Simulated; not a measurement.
# The puckered SnSe monolayer between two gates

Wanted: Fermi level and gate voltage of the puckered SnSe monolayer as it is charged.

Main program and level: unnamed code; plane-wave DFT, PBE-D3(BJ), built-in PAW.

### Step 1. Starting point

The cell holds 4 atoms: 2 Sn and 2 Se. Cell: a = 4.400 Å, b = 4.290 Å, c = 36.594 Å, α = 90.0°, β = 90.0°, γ = 90.0°. Vacuum lies along c.

### Step 2. Relaxation

The starting cell is a guess, so the in-plane lattice and the atoms are relaxed first, with the slab cut off from its images along the normal.

Contents of input.yaml:

```yaml
crystal:
  lattice:
    - [4.4, 0.0, 0.0]
    - [0.0, 4.29, 0.0]
    - [0.0, 0.0, 36.5935999985]
  atoms:
    - { symbol: Sn, position: [0.06, 0.0, 0.461829391] }
    - { symbol: Se, position: [0.44, 0.5, 0.4645621092] }
    - { symbol: Se, position: [0.94, 0.0, 0.5354378908] }
    - { symbol: Sn, position: [0.56, 0.5, 0.538170609] }
  periodic: [true, true, false]
kpoints:
  mp_grid: { grid: [8, 8, 1] }
hamiltonian:
  xc: pbe
  dispersion: d3bj
scf:
  occupations: { method: fermi_dirac, width: 0.05 }
  convergence: { dr2_threshold: 1.0e-09 }
relax:
  f_tol: 0.004
  max_steps: 90
  cell: {}
output:
  write_potential: true
  write_density: true
  volumetric_format: npy
```

On the command line:

```console
dft run input.yaml --threads 4 --pin off --max-ram 16384MiB --backend cpu --events-out ev --progress --plain --runs-dir out
```

Numbers of over 12 decimals in the logs are rounded to 6 here.

What it wrote:

```text
Warning: relax.cell: scf.convergence.dr2_threshold = 1e-9 eV is looser than the 2.44384949048e-10 eV advised for a relaxation that steers and ends on the stress (1e-10 eV for each atom of the cell: 4, times the square of relax.cell.stress_2d_tol = 0.05 N/m over 12.8 Å (the atoms' height at the walk's start and 5 Å past either face), 3.908e-2 GPa, over a crystal's default 0.05). What an SCF threshold leaves in a stress goes as its square root, and in the free energy as the threshold itself, and one threshold admits the most on a small cell: [figures from the program's tests cut] Set scf.convergence.dr2_threshold to 2.44384949048e-10 eV or tighter. [rest of the remark cut]
Engine: dft, aarch64-unknown-linux-gnu
Pseudopotentials: kind: paw
Pseudopotential: Sn, paw, valence charge 14, recommended cutoff 420 eV (normal), Sn.paw
Pseudopotential: Se, paw, valence charge 16, recommended cutoff 420 eV (normal), Se.paw
Functional definition: PBE
  parameter kappa = 0.804
  parameter beta = 0.066725
  exchange = pbe_x(kappa = kappa, mu = beta*pi^2/3)
  correlation = pbe_c(beta = beta)
Crystal: 4 atoms, lattice volume = 690.741 Å³
Basis set: ecut = 420 eV, 13555 PW (Γ), exchange–correlation on 60×60×500 points (8 copies of the dense FFT grid, shifted against one another)
Bands: 36, of which v1, the nominal top of the filled ones, is band 30 counted from 1 (29 counted from 0)
Symmetry: 4 space group operations
Space group: Pmn21 (ITA 31), of the structure as read, at distance tolerance 8.8e-5 Å
k-points: 25 of 64 (time reversal used)
Non-local potential: Sn, projectors of the file, l = 0: 2, l = 1: 2, l = 2: 2, l = 3: 2
Non-local potential: Se, projectors of the file, l = 0: 2, l = 1: 2, l = 2: 3, l = 3: 1
PAW form: soft (Blöchl's): semilocal exchange-correlation on the pseudo side does not see the compensation charge
PAW one-centre angular grid: Sn, 590 points (default); XC on 64 Gauss nodes
PAW one-centre angular grid: Se, 590 points (default); XC on 64 Gauss nodes
Initial density: superposition of atomic densities (neutral atoms: chi_scale 0, normalization atom), corrected by the library's trained network
Initial wavefunctions: pseudopotential atomic-orbital guess
Functional: x = pbe(κ = 0.804, μ = 0.219515), c = pbe(β = 0.066725)
SCF iter   1: F=—  HF=-22988.942436 eV  |F-HF|=—  |Δ(HF+E_count)|=         —  Δρ=7.27e-4  dr2=6.09e-3  ethr=1.77e-3  ⟨swp⟩=11.4  Hψ=4784  notcnv=0
preconditioner: auto → Resta (q_TF=auto, 1.816 Å⁻¹)  ε∞=1.6  [insulator: Δε(μ)=1.281 eV  Ē_g=8.505 eV  σ=0.050 eV  W_gap=1.00  n_scr=72 (ndim 8)  ℏωp=6.3 eV  f_vac=0.804  D(μ)=0.00/eV (n_scr^D=0)  ε∞_Penn≈1.6  vacuum switching on, ρ_ref=5.2e-3 e/Å³]
SCF iter   2: F=—  HF=-22988.937871 eV  |F-HF|=—  |Δ(HF+E_count)|=   4.56e-3  Δρ=3.80e-4  dr2=1.34e-3  ethr=1.02e-5  ⟨swp⟩=3.4  Hψ=2256  notcnv=0  defer=29
SCF iter   3: F=—  HF=-22988.938037 eV  |F-HF|=—  |Δ(HF+E_count)|=   1.65e-4  Δρ=1.64e-4  dr2=2.37e-4  ethr=2.24e-6  ⟨swp⟩=2.4  Hψ=1423  notcnv=0  defer=29
SCF iter   4: F=—  HF=-22988.938218 eV  |F-HF|=—  |Δ(HF+E_count)|=   1.81e-4  Δρ=5.77e-5  dr2=5.22e-5  ethr=3.95e-7  ⟨swp⟩=3.0  Hψ=1664  notcnv=0  defer=29
SCF iter   5: F=—  HF=-22988.938175 eV  |F-HF|=—  |Δ(HF+E_count)|=   4.33e-5  Δρ=2.15e-5  dr2=4.04e-6  ethr=8.69e-8  ⟨swp⟩=3.5  Hψ=1561  notcnv=0  defer=29
SCF iter   6: F=—  HF=-22988.938131 eV  |F-HF|=—  |Δ(HF+E_count)|=   4.35e-5  Δρ=8.14e-6  dr2=7.22e-7  ethr=6.73e-9  ⟨swp⟩=3.0  Hψ=1810  notcnv=0  defer=28
SCF iter   7: F=—  HF=-22988.938131 eV  |F-HF|=—  |Δ(HF+E_count)|=   4.38e-8  Δρ=1.96e-6  dr2=3.31e-8  ethr=1.20e-9  ⟨swp⟩=2.9  Hψ=1823  notcnv=0  defer=28
SCF iter   8: F=—  HF=-22988.938131 eV  |F-HF|=—  |Δ(HF+E_count)|=   7.44e-8  Δρ=4.40e-7  dr2=3.32e-9  ethr=5.52e-11  ⟨swp⟩=3.0  Hψ=1845  notcnv=0  defer=28
SCF iter   9: F=-22988.938131 eV  HF=-22988.938131 eV  |F-HF|=2.61e-9  |Δ(HF+E_count)|=  8.99e-10  Δρ=1.79e-7  dr2=3.54e-10  ethr=1.67e-12  ⟨swp⟩=11.1  Hψ=5835  notcnv=0
SCF 1 converged in 9 iterations: F = -22988.938131 eV  dr2 = 3.54e-10
  greatest PAW one-centre occupation: 1.000 electrons in one spin orbital (limit 2), on the Se atom at site 1 (counted from 0), in its partial waves of l = 2
relax step   1: F+E_penalty+E_count = -22988.93813124 eV  Δ(F+E_penalty+E_count) = +0.000e0 eV  max|allowed force component| = 7.016e-1 eV/Å  Δτ_max = 0.0000 Å  P = +2.214 N/m  Ω = 690.741 Å³  fix = [c, alpha, beta]  reactions: c +0.000 N/m  (9 SCF iters, accepted)
Crystal: 4 atoms, lattice volume = 695.783 Å³
Basis set: ecut = 420 eV, 13639 PW (Γ), exchange–correlation on 60×60×500 points (8 copies of the dense FFT grid, shifted against one another)
Initial density: handed on by an earlier stage of this run
Initial wavefunctions: those handed on with the density
iter 1 solved again at ethr=2.62e-4 eV; its pass at ethr=3.10e-3 eV (dr2=1.57e-1 eV) is discarded
SCF iter   1: F=—  HF=-22989.078728 eV  |F-HF|=—  |Δ(HF+E_count)|=         —  Δρ=3.57e-3  dr2=1.58e-1  ethr=2.62e-4  ⟨swp⟩=2.4  Hψ=5390  notcnv=0
preconditioner: auto → Resta (q_TF=auto, 1.813 Å⁻¹)  ε∞=1.6  [insulator: Δε(μ)=1.243 eV  Ē_g=8.112 eV  σ=0.050 eV  W_gap=1.00  n_scr=72 (ndim 8)  ℏωp=6.3 eV  f_vac=0.800  D(μ)=0.00/eV (n_scr^D=0)  ε∞_Penn≈1.6  vacuum switching on, ρ_ref=4.8e-3 e/Å³]
SCF iter   2: F=—  HF=-22989.045833 eV  |F-HF|=—  |Δ(HF+E_count)|=   3.29e-2  Δρ=1.99e-3  dr2=2.63e-2  ethr=2.62e-4  ⟨swp⟩=4.3  Hψ=1812  notcnv=0
SCF iter   3: F=—  HF=-22989.043691 eV  |F-HF|=—  |Δ(HF+E_count)|=   2.14e-3  Δρ=8.53e-4  dr2=5.49e-3  ethr=4.38e-5  ⟨swp⟩=3.4  Hψ=1830  notcnv=0
SCF iter   4: F=—  HF=-22989.043725 eV  |F-HF|=—  |Δ(HF+E_count)|=   3.44e-5  Δρ=1.76e-4  dr2=2.74e-4  ethr=9.14e-6  ⟨swp⟩=3.2  Hψ=1646  notcnv=0
SCF iter   5: F=—  HF=-22989.043770 eV  |F-HF|=—  |Δ(HF+E_count)|=   4.44e-5  Δρ=5.20e-5  dr2=2.01e-5  ethr=4.56e-7  ⟨swp⟩=2.5  Hψ=1482  notcnv=0
SCF iter   6: F=—  HF=-22989.043766 eV  |F-HF|=—  |Δ(HF+E_count)|=   4.11e-6  Δρ=1.96e-5  dr2=3.43e-6  ethr=3.36e-8  ⟨swp⟩=3.8  Hψ=2086  notcnv=0
SCF iter   7: F=—  HF=-22989.043720 eV  |F-HF|=—  |Δ(HF+E_count)|=   4.58e-5  Δρ=3.90e-6  dr2=1.01e-7  ethr=5.72e-9  ⟨swp⟩=3.8  Hψ=1897  notcnv=0
SCF iter   8: F=—  HF=-22989.043720 eV  |F-HF|=—  |Δ(HF+E_count)|=   1.71e-7  Δρ=1.22e-6  dr2=8.38e-9  ethr=1.69e-10  ⟨swp⟩=3.0  Hψ=1529  notcnv=0
SCF iter   9: F=-22989.043720 eV  HF=-22989.043720 eV  |F-HF|=7.09e-10  |Δ(HF+E_count)|=   3.27e-8  Δρ=2.77e-7  dr2=4.07e-10  ethr=1.67e-12  ⟨swp⟩=11.7  Hψ=6031  notcnv=0
SCF 2 converged in 9 iterations: F = -22989.043720 eV  dr2 = 4.07e-10
[...]
SCF iter   7: F=—  HF=-22989.092990 eV  |F-HF|=—  |Δ(HF+E_count)|=   2.50e-7  Δρ=1.12e-6  dr2=1.02e-8  ethr=3.28e-10  ⟨swp⟩=3.4  Hψ=1595  notcnv=0
SCF iter   8: F=-22989.092990 eV  HF=-22989.092990 eV  |F-HF|=6.18e-9  |Δ(HF+E_count)|=   2.26e-8  Δρ=3.56e-7  dr2=6.19e-10  ethr=1.67e-12  ⟨swp⟩=11.8  Hψ=6325  notcnv=0
SCF 3 converged in 8 iterations: F = -22989.092990 eV  dr2 = 6.19e-10
relax step   3: F+E_penalty+E_count = -22989.09298992 eV  Δ(F+E_penalty+E_count) = -4.927e-2 eV  max|allowed force component| = 4.153e-2 eV/Å  Δτ_max = 0.0932 Å  P = +0.158 N/m  Ω = 696.473 Å³  energy of the carried Pulay correction = -1.557e-4 eV  fix = [c, alpha, beta]  reactions: c +0.000 N/m  (8 SCF iters, accepted)
[...]
relax step   4: F+E_penalty+E_count = -22989.09541269 eV  Δ(F+E_penalty+E_count) = -2.423e-3 eV  max|allowed force component| = 2.226e-2 eV/Å  Δτ_max = 0.0200 Å  P = +0.103 N/m  Ω = 700.410 Å³  energy of the carried Pulay correction = -2.619e-4 eV  fix = [c, alpha, beta]  reactions: c +0.000 N/m  (7 SCF iters, accepted)
[...]
relax step   5: F+E_penalty+E_count = -22989.09659302 eV  Δ(F+E_penalty+E_count) = -1.180e-3 eV  max|allowed force component| = 5.654e-3 eV/Å  Δτ_max = 0.0095 Å  P = +0.011 N/m  Ω = 703.043 Å³  energy of the carried Pulay correction = -3.326e-4 eV  fix = [c, alpha, beta]  reactions: c +0.000 N/m  (7 SCF iters, accepted)
[...]
relax step   6: F+E_penalty+E_count = -22989.09682197 eV  Δ(F+E_penalty+E_count) = -2.289e-4 eV  max|allowed force component| = 1.920e-3 eV/Å  Δτ_max = 0.0042 Å  P = +0.017 N/m  Ω = 703.288 Å³  energy of the carried Pulay correction = -3.392e-4 eV  fix = [c, alpha, beta]  reactions: c +0.000 N/m  (7 SCF iters, accepted)
Basis set: ecut = 420 eV, 13775 PW (Γ), exchange–correlation on 64×60×500 points (8 copies of the dense FFT grid, shifted against one another)
Initial wavefunctions: pseudopotential atomic-orbital guess (no wavefunctions were taken with the density)
iter 1 solved again at ethr=8.34e-7 eV; its pass at ethr=3.10e-3 eV (dr2=5.01e-4 eV) is discarded
SCF iter   1: F=—  HF=-22989.087358 eV  |F-HF|=—  |Δ(HF+E_count)|=         —  Δρ=1.45e-4  dr2=3.55e-6  ethr=8.34e-7  ⟨swp⟩=5.9  Hψ=7942  notcnv=0
preconditioner: auto → Resta (q_TF=auto, 1.810 Å⁻¹)  ε∞=1.6  [insulator: Δε(μ)=1.243 eV  Ē_g=8.233 eV  σ=0.050 eV  W_gap=1.00  n_scr=72 (ndim 8)  ℏωp=6.3 eV  f_vac=0.805  D(μ)=0.00/eV (n_scr^D=0)  ε∞_Penn≈1.6  vacuum switching on, ρ_ref=4.9e-3 e/Å³]
SCF iter   2: F=—  HF=-22989.093694 eV  |F-HF|=—  |Δ(HF+E_count)|=   6.34e-3  Δρ=7.25e-5  dr2=8.80e-7  ethr=5.92e-9  ⟨swp⟩=4.5  Hψ=2054  notcnv=0
SCF iter   3: F=—  HF=-22989.096915 eV  |F-HF|=—  |Δ(HF+E_count)|=   3.22e-3  Δρ=1.15e-5  dr2=2.06e-7  ethr=1.47e-9  ⟨swp⟩=3.1  Hψ=1338  notcnv=0
SCF iter   4: F=—  HF=-22989.097102 eV  |F-HF|=—  |Δ(HF+E_count)|=   1.86e-4  Δρ=2.55e-6  dr2=9.43e-9  ethr=3.43e-10  ⟨swp⟩=3.1  Hψ=1546  notcnv=0
iter 5 met the thresholds in force, and the SCF goes on: an eigenvalue changes by 9.84 meV, over its tolerance of 1.10 meV (output.eigenvalues, Limitations)
SCF iter   5: F=-22989.097124 eV  HF=-22989.097123 eV  |F-HF|=1.14e-6  |Δ(HF+E_count)|=   2.14e-5  Δρ=4.28e-7  dr2=7.48e-10  ethr=1.67e-12  ⟨swp⟩=15.2  Hψ=7711  notcnv=0
iter 6 met the thresholds in force, and the SCF goes on: an eigenvalue changes by 1.11 meV, over its tolerance of 1.03 meV (output.eigenvalues, Limitations)
SCF iter   6: F=-22989.097124 eV  HF=-22989.097124 eV  |F-HF|=7.48e-8  |Δ(HF+E_count)|=   1.07e-6  Δρ=1.21e-7  dr2=1.53e-10  ethr=1.25e-12  ⟨swp⟩=8.2  Hψ=5548  notcnv=0
Mixer restart at iter 6: flushing history
SCF iter   7: F=-22989.097124 eV  HF=-22989.097124 eV  |F-HF|=5.46e-10  |Δ(HF+E_count)|=   7.52e-8  Δρ=1.68e-7  dr2=4.57e-10  ethr=1.00e-12  ⟨swp⟩=8.0  Hψ=5552  notcnv=0
SCF 7 converged in 7 iterations: F = -22989.097124 eV  dr2 = 4.57e-10
relax step   7: F+E_penalty+E_count = -22989.09712419 eV  Δ(F+E_penalty+E_count) = -3.022e-4 eV  max|allowed force component| = 1.873e-3 eV/Å  Δτ_max = 0.0000 Å  P = +0.015 N/m  Ω = 703.288 Å³  fix = [c, alpha, beta]  reactions: c +0.000 N/m  stress off target by 2.91e-2 N/m on what of the cell is left free  SCF on the basis re-selected at this cell (its energy is not comparable with the rows above)  (7 SCF iters)
basis re-selected at this cell: Δ(F+E_penalty+E_count) = -3.022e-4 eV, ΔP = -0.002 N/m vs the last step (what re-selecting the basis moved, of the pressure what is left beyond the Pulay correction that the steps carried, after the strain that the cell walked since its last selection, with what the two solves' SCF thresholds leave and, on support functions, any second-order correction that the steps lacked; it is no measure of the basis error at this ecutwfc). The dense FFT grid was sized anew with the basis: this SCF ran on 32×30×250 points, the steps before it on 30×30×250, so part of this shift can come from that change (see relax.cell in the input reference). [rest of the remark cut]
SCF converged after 7 iterations
an eigenvalue changed by more than its tolerance at an iteration that met the thresholds in force, so the SCF went on 2 times, its first undamped step at iteration 6: the last check found none over its tolerance
Free energy (F): -22989.097124 eV
Harris-Foulkes:  -22989.097124 eV  (|F-HF|=5.46e-10)
Internal energy: -22989.097124 eV  (E = F + TS)
E sigma→0 (E₀):  -22989.097124 eV
Entropy (-TS):   -0.000000 eV (-0.000 meV/atom)
Fermi energy:    -3.904494 eV
--- Per-component energies (eV) ---
  E_band       = -1734.013851
  E_kinetic    = 605.733138
  E_local      = -134091.302500  (includes V_loc(G=0)·N_el)
  E_nonlocal   = -1257.186889
  E_hartree    = 66829.510865
  E_xc         = -973.700565
  E_vxc        = -387.667315  (∫ρ·V_xc dr)
  E_paw        = -12089.027802  (= ΣΔE_a)
  E_vpaw       = -262.611914  (= ΣTr[D̂ρ^β])
  E_aug_tail   = -0.001173  (compensation charges beyond the density's cutoff)
  E_ewald      = 57987.825137
  E_disp       = -0.947336  (pairwise vdW)
  E_smearing   = -0.000000  (= −TS)
  E_closure    = 0.000000  (closes the sum)
  Σ components = -22989.097124   (vs F -22989.097124, Δ=0.00e0)
--- Forces (eV/Å), atoms counted from 1 ---
  atom   1  Sn    -0.00187286     0.00000000    -0.00112742
  atom   2  Se     0.00187329     0.00000000     0.00170036
  atom   3  Se     0.00187329     0.00000000    -0.00170036
  atom   4  Sn    -0.00187286     0.00000000     0.00112742
  max |Σ_I F_I| component: 8.54e-7 eV/Å
--- 2D stress c σ (N/m, compression-positive) ---
        0.029100       0.000000       0.000000
        0.000000       0.000623       0.000000
        0.000000       0.000000       0.000000
  P = ½ c Tr σ = 0.0149 N/m
--- Band table (eV; the first three rows and the last of 25) ---
  k-point 0: bands = [... 26 lower, -7.3116, -6.1196, -6.1109, -4.8122, -2.9549, -1.3298, -0.8949, -0.5847, ... 2 higher]
  k-point 1: bands = [... 26 lower, -7.1637, -6.1415, -5.8156, -4.8830, -2.8732, -1.2733, -1.0584, -0.9990, ... 2 higher]
  k-point 2: bands = [... 26 lower, -6.8257, -6.0391, -5.3060, -5.1103, -2.6011, -2.4072, -1.6926, -1.1690, ... 2 higher]
  k-point 24: bands = [... 26 lower, -7.5933, -7.5933, -6.0055, -6.0055, -1.2325, -1.2325, 0.1322, 0.1322, ... 2 higher]
  the weakly bound empty levels are not read free of the cell's end (no_gap_told)
--- Relaxed structure (6 steps of the walk, 6 accepted, 1 SCFs on fresh bases) ---
  F+E_penalty+E_count = -22989.09712419 eV   max|allowed force component| = 1.873e-3 eV/Å   (the final SCF, on the basis selected at the relaxed cell)
  cell:  # Å, volume = 703.2883 Å³
    - [4.503670, 0.0, 0.0]
    - [0.0, 4.267383, 0.0]
    - [0.0, 0.0, 36.5935999985]
  atoms:
    - { symbol: Sn, position: [0.038272, 0.0, 0.460865] }
    - { symbol: Se, position: [0.461728, 0.500000, 0.465255] }
    - { symbol: Se, position: [0.961728, 0.0, 0.534745] }
    - { symbol: Sn, position: [0.538272, 0.500000, 0.539135] }
```

Run time: 2 min. Hardware: 4 threads of Arm Neoverse V1, shared host; peak memory 1.2 GiB.

Step by step:

| step | energy less that of the first step (eV) | largest force component (eV/Å) | volume (Å³) |
| --- | --- | --- | --- |
| 1 | 0.0000 | 0.7016 | 690.74 |
| 2 | -0.1056 | 0.4578 | 695.78 |
| 3 | -0.1549 | 0.0415 | 696.47 |
| 4 | -0.1573 | 0.0223 | 700.41 |
| 5 | -0.1585 | 0.0057 | 703.04 |
| 6 | -0.1587 | 0.0019 | 703.29 |
| 7* | -0.1590 | 0.0019 | 703.29 |

Relaxation steps marked * repeat the geometry before them on a plane-wave basis chosen anew for their cell, so energy and pressure can jump there.

Forces are held to the 4 operations that the run works with; a distortion that breaks them can't arise in this run.

| cell as run | before | after | change |
| --- | --- | --- | --- |
| a (Å) | 4.400 | 4.504 | +2.4 % |
| b (Å) | 4.290 | 4.267 | -0.5 % |

The atoms that moved most (Å, along periodic axes as changes of fractional coordinates times the final cell, across vacuum about the mean position):

| atom | dx | dy | dz | length |
| --- | --- | --- | --- | --- |
| Sn4 | -0.098 | 0.000 | 0.035 | 0.104 |
| Sn1 | -0.098 | 0.000 | -0.035 | 0.104 |
| Se3 | 0.098 | 0.000 | -0.025 | 0.101 |
| Se2 | 0.098 | 0.000 | 0.025 | 0.101 |

The relaxed structure:

```xyz
4
Lattice="4.5037 0.0000 0.0000 0.0000 4.2674 0.0000 0.0000 0.0000 36.5936" Properties=species:S:1:pos:R:3
Sn    0.1724    0.0000   16.8647
Se    2.0795    2.1337   17.0254
Se    4.3313    0.0000   19.5682
Sn    2.4242    2.1337   19.7289
```

The lattice constant a goes from 4.400 to 4.504 Å.

(Part 1 of 4 ends here.)

[Logs are printed without paths, hosts, clocks, repeated set-up lines and the standing remarks that a program may print on its own settings, such as how far it seeks lower states.]

[Hosts, paths, dates, database ids (printed as entryN), source tags and the programs' standing remarks are cut or masked in the printed files.]

[Maps of the electrostatic potential energy from the program leave out the sawtooth potential of an applied field or a dipole correction, so their vacuum need not be flat; planar profiles and work functions include it.]
